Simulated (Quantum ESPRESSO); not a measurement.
# Simulated XPS, UPS and emission spectra of CsSnI3, part 8 of 17

Wanted: projected DOS of CsSnI3, weighted into photoemission and X-ray emission spectra, at several levels of theory.

Quantum ESPRESSO 7.5; DFT, PBE, plane waves, ultrasoft GBRV pseudopotentials, scalar-relativistic (the session's first sound run).

So far. Step 5 (The base run: bands): The path shows a direct gap of 0.30 eV (valence top at R, conduction bottom at R). Step 6 (With spin–orbit coupling: self-consistent run): The run ends at a pressure of 0.80 GPa.

The database entry behind the starting cell lists a temperature of 500 K, so it need not match the best structure at ambient conditions.

### 9. With spin–orbit coupling: bands

Level of this step: DFT, PBE, plane waves, norm-conserving PseudoDojo pseudopotentials, with spin-orbit coupling (Quantum ESPRESSO).

Contents of bands.in:

```
&control
  calculation = 'bands'
  prefix = 'pes'
  outdir = './tmp'
  pseudo_dir = './pp'
  verbosity = 'high'
/
&system
  ibrav = 0
  nat = 5
  ntyp = 3
  ecutwfc = 72.0
  ecutrho = 288.0
  occupations = 'smearing'
  nbnd = 72
  smearing = 'fd'
  degauss = 0.00147
  noncolin = .true.
  lspinorb = .true.
/
&electrons
  conv_thr = 3e-08
  mixing_beta = 0.5
  electron_maxstep = 120
  diago_full_acc = .true.
/
ATOMIC_SPECIES
Cs 132.9055 Cs.upf
I 126.9045 I.upf
Sn 118.7100 Sn.upf
CELL_PARAMETERS angstrom
 6.205700000 0.000000000 0.000000000
 0.000000000 6.205700000 0.000000000
 0.000000000 0.000000000 6.205700000
ATOMIC_POSITIONS crystal
Cs 0.000000000 0.000000000 0.000000000
I 0.500000000 0.500000000 0.000000000
I 0.500000000 0.000000000 0.500000000
I 0.000000000 0.500000000 0.500000000
Sn 0.500000000 0.500000000 0.500000000
K_POINTS crystal
92
 0.00000000 0.00000000 0.00000000 1
 0.00000000 0.03333333 0.00000000 1
 0.00000000 0.06666667 0.00000000 1
 0.00000000 0.10000000 0.00000000 1
 0.00000000 0.13333333 0.00000000 1
 0.00000000 0.16666667 0.00000000 1
 ! [... 84 more points ...]
 0.50000000 0.50000000 0.03333333 1
 0.50000000 0.50000000 0.00000000 1
```

Command:

```bash
OMP_NUM_THREADS=1 mpirun -n 4 pw.x -nk 4 -in bands.in > bands.out
```

The log of the run:

```text
[banner, memory and clock lines left out]
Program PWSCF v.7.5 starts

          URL

     Atomic positions and unit cell read from directory:
     ./tmp/pes.save/

     Message from routine setup:
     using ibrav=0 with symmetry is DISCOURAGED, use correct ibrav instead

     G-vector sticks info

     bravais-lattice index     =            0
     lattice parameter (alat)  =      11.7271  a.u.
     unit-cell volume          =    1612.7570 (a.u.)^3
     number of atoms/cell      =            5
     number of atomic types    =            3
     number of electrons       =        44.00
     number of Kohn-Sham states=           72
     kinetic-energy cutoff     =      72.0000  Ry
     charge density cutoff     =     288.0000  Ry
     Exchange-correlation= PBE
                           (   1   4   3   4   0   0   0)
     Non magnetic calculation with spin-orbit

     celldm(1)=  11.727073  celldm(2)=   0.000000  celldm(3)=   0.000000
     celldm(4)=   0.000000  celldm(5)=   0.000000  celldm(6)=   0.000000

     crystal axes: (cart. coord. in units of alat)
               a(1) = (   1.000000   0.000000   0.000000 )
               a(2) = (   0.000000   1.000000   0.000000 )
               a(3) = (   0.000000   0.000000   1.000000 )

     reciprocal axes: (cart. coord. in units 2 pi/alat)
               b(1) = (  1.000000  0.000000  0.000000 )
               b(2) = (  0.000000  1.000000  0.000000 )
               b(3) = (  0.000000  0.000000  1.000000 )

     PseudoPot. # 1 for Cs read from file:
     ./pp/Cs.upf
     Pseudo is Norm-conserving + core correction, Zval =  9.0
     Generated using ONCVPSP code by D. R. Hamann
     Using radial grid of 2414 points, 14 beta functions with:
                l(1) =   0
                l(2) =   0
                l(3) =   1
[...]
PseudoPot. # 2 for I  read from file:
     ./pp/I.upf
     Pseudo is Norm-conserving + core correction, Zval =  7.0
     Generated using ONCVPSP code by D. R. Hamann
     Using radial grid of 1210 points, 10 beta functions with:
[...]
PseudoPot. # 3 for Sn read from file:
     ./pp/Sn.upf
     Pseudo is Norm-conserving + core correction, Zval = 14.0
     Generated using ONCVPSP code by D. R. Hamann
     Using radial grid of 1668 points, 10 beta functions with:
[...]
l(9) =   2
               l(10) =   2

     atomic species   valence    mass     pseudopotential
     Cs                9.00   132.90550     Cs( 1.00)
     I                 7.00   126.90450     I ( 1.00)
     Sn               14.00   118.71000     Sn( 1.00)

     48 Sym. Ops., with inversion, found

                                    s                        frac. trans.

      isym =  1     identity

 cryst.   s( 1) = (     1          0          0      )
                  (     0          1          0      )
[...]
cryst.   s(47) = (     0          1          0      )
[...]
cart.    s(47) = (  0.0000000  0.0000000  1.0000000 )
[...]
isym = 48     inv. 120 deg rotation - cart. axis [-1,-1,1]

 cryst.   s(48) = (     0         -1          0      )
[...]
cart.    s(48) = (  0.0000000  0.0000000  1.0000000 )
                  ( -1.0000000  0.0000000  0.0000000 )
                  (  0.0000000  1.0000000  0.0000000 )

   Cartesian axes

     site n.     atom                  positions (alat units)
         1        Cs     tau(   1) = (   0.0000000   0.0000000   0.0000000  )
         2        I      tau(   2) = (   0.5000000   0.5000000   0.0000000  )
         3        I      tau(   3) = (   0.5000000   0.0000000   0.5000000  )
         4        I      tau(   4) = (   0.0000000   0.5000000   0.5000000  )
         5        Sn     tau(   5) = (   0.5000000   0.5000000   0.5000000  )

   Crystallographic axes

     site n.     atom                  positions (cryst. coord.)
         1        Cs     tau(   1) = (  0.0000000  0.0000000  0.0000000  )
         2        I      tau(   2) = (  0.5000000  0.5000000  0.0000000  )
         3        I      tau(   3) = (  0.5000000  0.0000000  0.5000000  )
         4        I      tau(   4) = (  0.0000000  0.5000000  0.5000000  )
         5        Sn     tau(   5) = (  0.5000000  0.5000000  0.5000000  )

     number of k points=    92  Fermi-Dirac smearing, width (Ry)=  0.0015
                       cart. coord. in units 2pi/alat
        k(    1) = (   0.0000000   0.0000000   0.0000000), wk =   0.0108696
        k(    2) = (   0.0000000   0.0333333   0.0000000), wk =   0.0108696
        k(    3) = (   0.0000000   0.0666667   0.0000000), wk =   0.0108696
[...]
cryst. coord.
[...]
k(   91) = (   0.5000000   0.5000000   0.0333333), wk =   0.0108696
        k(   92) = (   0.5000000   0.5000000   0.0000000), wk =   0.0108696

     Dense  grid:   133219 G-vectors     FFT dimensions: (  64,  64,  64)

     Dynamical RAM for                 wfc:      36.56 MB

     Dynamical RAM for     wfc (w. buffer):      36.56 MB

     Dynamical RAM for           str. fact:       6.10 MB

     Dynamical RAM for           local pot:       0.00 MB

     Dynamical RAM for          nlocal pot:      50.27 MB

     Dynamical RAM for                qrad:      28.62 MB

     Dynamical RAM for          rho,v,vnew:      48.39 MB

     Dynamical RAM for           G-vectors:       8.64 MB

     Dynamical RAM for          h,s,v(r/c):       0.95 MB

     Dynamical RAM for          <psi|beta>:       0.44 MB

     Dynamical RAM for                 psi:      73.12 MB

     Dynamical RAM for                hpsi:      73.12 MB

     Dynamical RAM for      wfcinit/wfcrot:      54.96 MB

     The potential is recalculated from file :
     ./tmp/pes.save/charge-density

     Starting wfcs are   52 randomized atomic wfcs +   20 random wfcs

     Band Structure Calculation
     Davidson diagonalization with overlap

     Computing kpt #:     1  of    23 on this pool
     c_bands:  1 eigenvalues not converged

     Computing kpt #:     2  of    23 on this pool
     c_bands:  1 eigenvalues not converged

     Computing kpt #:     3  of    23 on this pool

[...]
c_bands:  2 eigenvalues not converged

[...]
Computing kpt #:    13  of    23 on this pool

     Computing kpt #:    14  of    23 on this pool
```

Run time: 11 min. Hardware: 4 MPI ranks of Arm Neoverse V2, shared host.

The run was cut off at its time limit.

### 10. With LDA: self-consistent run

This step: DFT, LDA, plane waves, ultrasoft GBRV pseudopotentials, scalar-relativistic (Quantum ESPRESSO 7.5).

The run is repeated with LDA on the same cell, to see how much the levels hang on the functional.

Contents of scf.in:

```
&control
  calculation = 'scf'
  prefix = 'pes'
  outdir = './tmp'
  pseudo_dir = './pp'
  tprnfor = .true.
  tstress = .true.
/
&system
  ibrav = 0
  nat = 5
  ntyp = 3
  ecutwfc = 40.0
  ecutrho = 200.0
  occupations = 'smearing'
  nbnd = 36
  smearing = 'fd'
  degauss = 0.00147
/
&electrons
  conv_thr = 3e-08
  mixing_beta = 0.5
  electron_maxstep = 120
/
ATOMIC_SPECIES
Cs 132.9055 cs_lda_v1.uspp.F.UPF
I 126.9045 i_lda_v1.uspp.F.UPF
Sn 118.7100 sn_lda_v1.4.uspp.F.UPF
CELL_PARAMETERS angstrom
 6.205700000 0.000000000 0.000000000
 0.000000000 6.205700000 0.000000000
 0.000000000 0.000000000 6.205700000
ATOMIC_POSITIONS crystal
Cs 0.000000000 0.000000000 0.000000000
I 0.500000000 0.500000000 0.000000000
I 0.500000000 0.000000000 0.500000000
I 0.000000000 0.500000000 0.500000000
Sn 0.500000000 0.500000000 0.500000000
K_POINTS automatic
4 4 4 0 0 0
```

Command:

```bash
OMP_NUM_THREADS=1 mpirun -n 4 pw.x -nk 4 -in scf.in > scf.out
```

The log of the run:

```text
[banner, memory and clock lines left out]
Program PWSCF v.7.5 starts

          URL

     Message from routine setup:
     using ibrav=0 with symmetry is DISCOURAGED, use correct ibrav instead

     G-vector sticks info

     bravais-lattice index     =            0
     lattice parameter (alat)  =      11.7271  a.u.
     unit-cell volume          =    1612.7570 (a.u.)^3
     number of atoms/cell      =            5
     number of atomic types    =            3
     number of electrons       =        44.00
     number of Kohn-Sham states=           36
     kinetic-energy cutoff     =      40.0000  Ry
     charge density cutoff     =     200.0000  Ry
     scf convergence threshold =      3.0E-08
     mixing beta               =       0.5000
     number of iterations used =            8  plain     mixing
     Exchange-correlation=  SLA  PZ   NOGX NOGC
                           (   1   1   0   0   0   0   0)

     celldm(1)=  11.727073  celldm(2)=   0.000000  celldm(3)=   0.000000
     celldm(4)=   0.000000  celldm(5)=   0.000000  celldm(6)=   0.000000

     crystal axes: (cart. coord. in units of alat)
               a(1) = (   1.000000   0.000000   0.000000 )
               a(2) = (   0.000000   1.000000   0.000000 )
               a(3) = (   0.000000   0.000000   1.000000 )

     reciprocal axes: (cart. coord. in units 2 pi/alat)
               b(1) = (  1.000000  0.000000  0.000000 )
               b(2) = (  0.000000  1.000000  0.000000 )
               b(3) = (  0.000000  0.000000  1.000000 )

     PseudoPot. # 1 for Cs read from file:
     ./pp/cs_lda_v1.uspp.F.UPF
     Pseudo is Ultrasoft + core correction, Zval =  9.0
     Generated by new atomic code, or converted to UPF format
     Using radial grid of  905 points,  6 beta functions with:
                l(1) =   0
                l(2) =   0
                l(3) =   1
                l(4) =   1
                l(5) =   2
                l(6) =   2
     Q(r) pseudized with  6 coefficients,  rinner =    1.500   1.500   1.500
                                                       1.500   1.500

     PseudoPot. # 2 for I  read from file:
     ./pp/i_lda_v1.uspp.F.UPF
     Pseudo is Ultrasoft + core correction, Zval =  7.0
     Generated by new atomic code, or converted to UPF format
     Using radial grid of  893 points,  6 beta functions with:
                l(1) =   0
                l(2) =   0
                l(3) =   1
                l(4) =   1
                l(5) =   2
                l(6) =   2
     Q(r) pseudized with  8 coefficients,  rinner =    1.500   1.500   1.500
                                                       1.500   1.500

     PseudoPot. # 3 for Sn read from file:
     ./pp/sn_lda_v1.4.uspp.F.UPF
     Pseudo is Ultrasoft + core correction, Zval = 14.0
     Generated by new atomic code, or converted to UPF format
     Using radial grid of  891 points,  6 beta functions with:
                l(1) =   0
                l(2) =   0
                l(3) =   1
                l(4) =   1
                l(5) =   2
                l(6) =   2
     Q(r) pseudized with  8 coefficients,  rinner =    1.350   1.350   1.350
                                                       1.350   1.350

     atomic species   valence    mass     pseudopotential
     Cs                9.00   132.90550     Cs( 1.00)
     I                 7.00   126.90450     I ( 1.00)
     Sn               14.00   118.71000     Sn( 1.00)

     48 Sym. Ops., with inversion, found

   Cartesian axes

     site n.     atom                  positions (alat units)
         1        Cs     tau(   1) = (   0.0000000   0.0000000   0.0000000  )
         2        I      tau(   2) = (   0.5000000   0.5000000   0.0000000  )
         3        I      tau(   3) = (   0.5000000   0.0000000   0.5000000  )
         4        I      tau(   4) = (   0.0000000   0.5000000   0.5000000  )
         5        Sn     tau(   5) = (   0.5000000   0.5000000   0.5000000  )

     number of k points=    10  Fermi-Dirac smearing, width (Ry)=  0.0015
                       cart. coord. in units 2pi/alat
        k(    1) = (   0.0000000   0.0000000   0.0000000), wk =   0.0312500
        k(    2) = (   0.0000000   0.0000000   0.2500000), wk =   0.1875000
        k(    3) = (   0.0000000   0.0000000  -0.5000000), wk =   0.0937500
        k(    4) = (   0.0000000   0.2500000   0.2500000), wk =   0.3750000
        k(    5) = (   0.0000000   0.2500000  -0.5000000), wk =   0.3750000
        k(    6) = (   0.0000000  -0.5000000  -0.5000000), wk =   0.0937500
        k(    7) = (   0.2500000   0.2500000   0.2500000), wk =   0.2500000
        k(    8) = (   0.2500000   0.2500000  -0.5000000), wk =   0.3750000
        k(    9) = (   0.2500000  -0.5000000  -0.5000000), wk =   0.1875000
        k(   10) = (  -0.5000000  -0.5000000  -0.5000000), wk =   0.0312500

     Dense  grid:    76957 G-vectors     FFT dimensions: (  54,  54,  54)

     Smooth grid:    55179 G-vectors     FFT dimensions: (  48,  48,  48)

     Check: negative core charge=   -0.000003

     Initial potential from superposition of free atoms

     starting charge      42.9678, renormalised to      44.0000
     Starting wfcs are   34 randomized atomic wfcs +    2 random wfcs

     per-process dynamical memory:    65.1 Mb

     Self-consistent Calculation

     iteration #  1     ecut=    40.00 Ry     beta= 0.50
     Davidson diagonalization with overlap
     ethr =  1.00E-02,  avg # of iterations =  5.6

     Threshold (ethr) on eigenvalues was too large:
     Diagonalizing with lowered threshold

     Davidson diagonalization with overlap
     ethr =  3.95E-04,  avg # of iterations =  1.9

     total energy              =    -416.28860097 Ry
     estimated scf accuracy    <       0.18335401 Ry

     iteration #  2     ecut=    40.00 Ry     beta= 0.50
     Davidson diagonalization with overlap
     ethr =  4.17E-04,  avg # of iterations =  3.6

     total energy              =    -416.32470451 Ry
     estimated scf accuracy    <       0.01068928 Ry

     iteration #  3     ecut=    40.00 Ry     beta= 0.50
     Davidson diagonalization with overlap
     ethr =  2.43E-05,  avg # of iterations =  8.7

     total energy              =    -416.32571412 Ry
     estimated scf accuracy    <       0.00134123 Ry

     iteration #  4     ecut=    40.00 Ry     beta= 0.50
     Davidson diagonalization with overlap
     ethr =  3.05E-06,  avg # of iterations =  5.2

     total energy              =    -416.32579086 Ry
     estimated scf accuracy    <       0.00014566 Ry

     iteration #  5     ecut=    40.00 Ry     beta= 0.50
     Davidson diagonalization with overlap
     ethr =  3.31E-07,  avg # of iterations =  3.0

     total energy              =    -416.32581592 Ry
     estimated scf accuracy    <       0.00000224 Ry

     iteration #  6     ecut=    40.00 Ry     beta= 0.50
     Davidson diagonalization with overlap
     ethr =  5.09E-09,  avg # of iterations =  6.1

     total energy              =    -416.32582070 Ry
     estimated scf accuracy    <       0.00000025 Ry

     iteration #  7     ecut=    40.00 Ry     beta= 0.50
     Davidson diagonalization with overlap
     ethr =  5.75E-10,  avg # of iterations =  3.0

     End of self-consistent calculation

          k = 0.0000 0.0000 0.0000 (  6931 PWs)   bands (ev):

   -18.3328 -18.0545 -18.0545 -18.0300 -18.0300 -18.0300  -9.3980  -8.6768
    -8.6768  -5.0558  -5.0558  -5.0558  -2.4583  -0.7841  -0.7841  -0.7841
     1.6421   1.6421   1.6421   1.8013   1.8013   1.8013   5.8242   6.8589
     6.8589   7.2675   7.2675   7.2675   8.5274   8.5274   8.5274   9.6895
     9.6895   9.6895  11.9761  11.9802

          k = 0.0000 0.0000 0.2500 (  6896 PWs)   bands (ev):

   -18.3326 -18.0545 -18.0537 -18.0300 -18.0300 -18.0300  -9.3207  -8.7693
    -8.6752  -5.0520  -5.0520  -5.0459  -2.9892  -0.7301  -0.7301   0.2145
     1.5290   1.5290   1.5506   1.7241   1.7241   1.7783   6.4362   6.7279
     7.2098   7.3636   7.4761   7.7741   7.7741   8.4440   8.4440   9.0238
    10.1393  10.1393  10.5240  11.2425

          k = 0.0000 0.0000-0.5000 (  6920 PWs)   bands (ev):

   -18.3323 -18.0545 -18.0530 -18.0302 -18.0302 -18.0300  -9.2007  -8.9045
    -8.6737  -5.0482  -5.0482  -5.0375  -3.3070  -0.6707  -0.6707   0.8498
     1.3908   1.3908   1.4655   1.6752   1.6752   2.3551   4.9353   7.4344
     7.6179   8.0167   8.0485   8.1711   8.1784   8.1784   9.1815   9.1815
     9.2289   9.3567   9.3567  10.5098

          k = 0.0000 0.2500 0.2500 (  6889 PWs)   bands (ev):

   -18.3324 -18.0541 -18.0534 -18.0301 -18.0300 -18.0300  -9.2451  -8.7951
    -8.7284  -5.0542  -5.0486  -5.0433  -3.4213  -0.6662  -0.0087   0.4099
     1.1552   1.4702   1.5825   1.6436   1.8369   1.9324   6.5032   6.6449
     6.9089   7.5096   7.6315   7.7780   8.0307   8.3191   8.5398   9.4263
     9.5720  10.0518  10.5189  10.7017

          k = 0.0000 0.2500-0.5000 (  6904 PWs)   bands (ev):

[...]
9.3426   9.5554   9.9401  10.2381

          k = 0.0000-0.5000-0.5000 (  6872 PWs)   bands (ev):

[...]
9.0234   9.5033  10.0159  10.0159

          k = 0.2500 0.2500 0.2500 (  6899 PWs)   bands (ev):

[...]
9.9640  10.0615  10.0616  10.3427

          k = 0.2500 0.2500-0.5000 (  6886 PWs)   bands (ev):

[...]
9.5896   9.7343  10.2332  10.4957

          k = 0.2500-0.5000-0.5000 (  6920 PWs)   bands (ev):

   -18.3318 -18.0530 -18.0522 -18.0303 -18.0302 -18.0302  -8.9268  -8.9011
    -8.9011  -5.0663  -5.0663  -5.0602  -4.3788   0.3857   0.5762   0.8304
     0.8304   1.4483   1.8904   1.8904   2.2459   3.2205   4.4104   4.4104
     6.2061   7.1718   8.0821   8.0881   8.0881   8.6987   9.2508   9.8768
     9.8768  10.2269  10.3550  10.3550

          k =-0.5000-0.5000-0.5000 (  6872 PWs)   bands (ev):

   -18.3316 -18.0522 -18.0522 -18.0303 -18.0303 -18.0303  -8.8968  -8.8968
    -8.8968  -5.0781  -5.0781  -5.0781  -4.6714   0.6733   0.6733   0.6733
     1.4530   1.4530   2.2544   2.2544   2.2544   3.8740   4.1517   4.1517
     4.1517   6.6973   7.8001   7.8001   7.8001   9.0483   9.0483  10.4726
    10.4726  10.6782  10.6782  10.6782

     the Fermi energy is     4.0018 ev

!    total energy              =    -416.32582075 Ry
     estimated scf accuracy    <       0.00000001 Ry
     smearing contrib. (-TS)   =      -0.00000122 Ry
     internal energy E=F+TS    =    -416.32581953 Ry

     The total energy is F=E-TS. E is the sum of the following terms:
     one-electron contribution =    -123.69959777 Ry
     hartree contribution      =      80.18865668 Ry
     xc contribution           =    -214.80745448 Ry
     ewald contribution        =    -158.00742396 Ry

     convergence has been achieved in   7 iterations

     Forces acting on atoms (cartesian axes, Ry/au):

     atom    1 type  1   force =     0.00000000    0.00000000    0.00000000
     atom    2 type  2   force =     0.00000000    0.00000000    0.00000000
     atom    3 type  2   force =     0.00000000    0.00000000    0.00000000
     atom    4 type  2   force =     0.00000000    0.00000000    0.00000000
     atom    5 type  3   force =     0.00000000    0.00000000    0.00000000

     Total force =     0.000000     Total SCF correction =     0.000000

     Computing stress (Cartesian axis) and pressure

          total   stress  (Ry/bohr**3)                   (kbar)     P=      -13.15
  -0.00008942   0.00000000   0.00000000          -13.15        0.00        0.00
   0.00000000  -0.00008942   0.00000000            0.00      -13.15        0.00
   0.00000000   0.00000000  -0.00008942            0.00        0.00      -13.15

     XML data file, charge density, pseudopotentials, collected wavefunctions

                                        0.00s GPU  (     138 calls)
```

Wall time 15 s (4 MPI ranks).

Numbers from this step:

- free energy: -5664.4014 eV
- Fermi energy: 4.002 eV
- pressure: -1.315 GPa
- gap on the k-mesh: 0.2778 eV

The run ends at a pressure of -1.31 GPa.

(Part 8 of 17 ends here.)

[Logs are printed without paths, hosts, clocks, repeated set-up lines and the standing remarks that a program may print on its own settings, such as how far it seeks lower states.]

[Hosts, paths, dates, database ids (printed as entryN), source tags and the programs' standing remarks are cut or masked in the printed files.]

[Maps of the electrostatic potential energy from the unnamed code leave out the sawtooth potential of an applied field or a dipole correction, so their vacuum need not be flat; work functions include it.]

[Peak lists hold at most the 14 tallest peaks of each spectrum; further lines can be left out.]
